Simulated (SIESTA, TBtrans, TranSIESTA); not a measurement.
# Green-function transport: Cu chain with an S atom on top of one atom, part 6 of 6

How does Cu chain with an S atom on top of one atom carry current as the voltage rises? The current runs along the third cell vector; the first and last atoms are layers of the leads.

SIESTA 5.4.2, TranSIESTA 5.4.2 and TBtrans 5.4.2; PBEsol, numerical atomic orbitals (SZP), PseudoDojo norm-conserving files converted to PSML; Green functions with half-infinite leads (the session's first sound run).

So far. Step 9 (The open system under bias, bias -0.9 V): The open region is not held to a fixed charge; it ends 0.029 electron over neutrality, which is small. Step 11 (Transmission and current under bias, bias -0.9 V): The current is -8.25 μA for both spins, so I/V is 0.118 G0. TBtrans prints one spin, half of that.

In doubt: a PseudoDojo file used here is known to give poor structures and forces, which bears on pressures, cells, forces and phonons.

## 16. Transmission at zero bias

This step: PBEsol, numerical atomic orbitals (SZP), PseudoDojo norm-conserving files converted to PSML; open system by non-equilibrium Green functions (TBtrans 5.4.2).

File TBT.fdf:

```
TS.Voltage 0 eV
%block TBT.k
  1 0 0 0.0
  0 1 0 0.0
  0 0 1 0.0
%endblock TBT.k
%block TBT.Contour.line
  from -2.0125 eV to 2.0125 eV
  delta 0.025 eV
  method mid-rule
%endblock TBT.Contour.line
TBT.T.Bulk true
TBT.DOS.Gf true
TBT.T.Eig 3
TBT.Elecs.Eta 0.0001 eV
TBT.DOS.A true
TBT.Current.Orb true
%include DEV.fdf
```

Run with:

```bash
$ OMP_NUM_THREADS=1 mpirun -n 2 tbtrans TBT.fdf > main.v0.tbt0.out
```

What it wrote:

```text
[set-up: chosen lines alone; mixer, timer, moment and ruler lines and repeats of a warning are left out throughout]
                           *  WELCOME TO TBtrans  *
reinit: Reading from file TBT.fdf
reinit: System Label: DEV
tbt: Number of transport k-points = 1
tbt: Electronic temperature (reference)             =  300.0000 K
tbt: No applied bias
tbt:           >> Electrodes <<
tbt: >> Left
tbt:   Chemical shift                               =    0.000000 eV
tbt:   Electronic temperature                       =  300.000000 K
tbt:   Electrode self-energy imaginary Eta          =  0.1000E-03 eV
tbt: >> Right
tbt:   Chemical shift                               =    0.000000 eV
tbt:   Electronic temperature                       =  300.000000 K
tbt:   Electrode self-energy imaginary Eta          =  0.1000E-03 eV
ts:              >> TBtrans contour <<
 Left principal cell is perfect!
 Right principal cell is perfect!
Region (6): [A]-device
  [ 5 -- 10 ]
  [ 1 -- 4 ]
  [ 5 -- 6 ]
  [ 11 -- 14 ]
  [ 9 -- 10 ]
Region (3): [TRI] device region
tbt: [memory] sum of electrode and sparse: 497.883 kB
tbt: Estimated file size of DEV.TBT.nc: 2.500 MB
[...]
Currents (ensure entire Fermi function window):
Left -> Right, V [V] / I [A]:  0.00000     V /  0.00000     A
Left -> Right, V [V] / P [W]:  0.00000     V /  0.00000     W
```

It took 2.2 s on 2 MPI ranks of Arm Neoverse V1, shared host; peak memory 0.2 GiB.

The run finished with changed settings (mesh = 100); it serves as a test.

The two runs compared:

```
                       quantity  this run  sound run  difference
transmission at the Fermi level  0.011413   0.013253    -0.00184
      open channels of the lead   0.99952    0.99952     -6.8e-6
               conductance (G₀)   0.10698    0.10476     0.00222
             thermopower (μV/K)    182.85     179.45        3.41
```

One result that differs is the transmission at the Fermi level, 0.0114 against 0.0133.

## 17. The I-V curve

This step: PBEsol, numerical atomic orbitals (SZP), PseudoDojo norm-conserving files converted to PSML; open system by non-equilibrium Green functions (SIESTA post-processed).

The run finished with changed settings (mesh = 100); it serves as a test.

## 18. Results

```
conductance, first run       : 0.105 G₀
current at -0.9 V, first run : -8.25 μA
```

The junction conducts 0.105 G0 at zero bias and carries -8.25 μA at -0.9 V. The junction passes 5.4 % of what the lead's channels allow (their thermal mean is 1.96). A band edge or a sharp feature lies within a few thermal energies of the Fermi level, so the conductance differs from T(E_F), and it and the thermopower move with small shifts of the levels. At -0.9 V the self-consistent current is 0.27 times what the zero-bias transmission gives. The geometry stands as built, unrelaxed; at zero bias the first case bears forces up to 0.95 eV/Å on atoms away from the electrode layers. A band edge of the lead lies within 0.04 eV of the Fermi level in the case first run, so small shifts move those values. In the first case T(E) lies between 0.013 and 0.51 within 0.08 eV of the Fermi level, so small shifts of the levels move the conductance much. The leads are evenly spaced chains of single atoms, an idealisation: real ones can dimerise or buckle, and some carry moments. Of the session's 18 records, 4 are not shown: repeated electrode runs and relaxations, cycles of the same form as earlier ones, some side tests of settings, or summaries that rest on unsound runs.

[Logs are printed without paths, hosts, clocks, repeated set-up lines and the standing remarks that a program may print on its own settings, such as how far it seeks lower states.]

[Hosts, paths, dates, database ids (printed as entryN), source tags and the programs' standing remarks are cut or masked in the printed files.]

[The hand estimate by Mott's formula is printed only where it lies within 25 % of the full integral.]
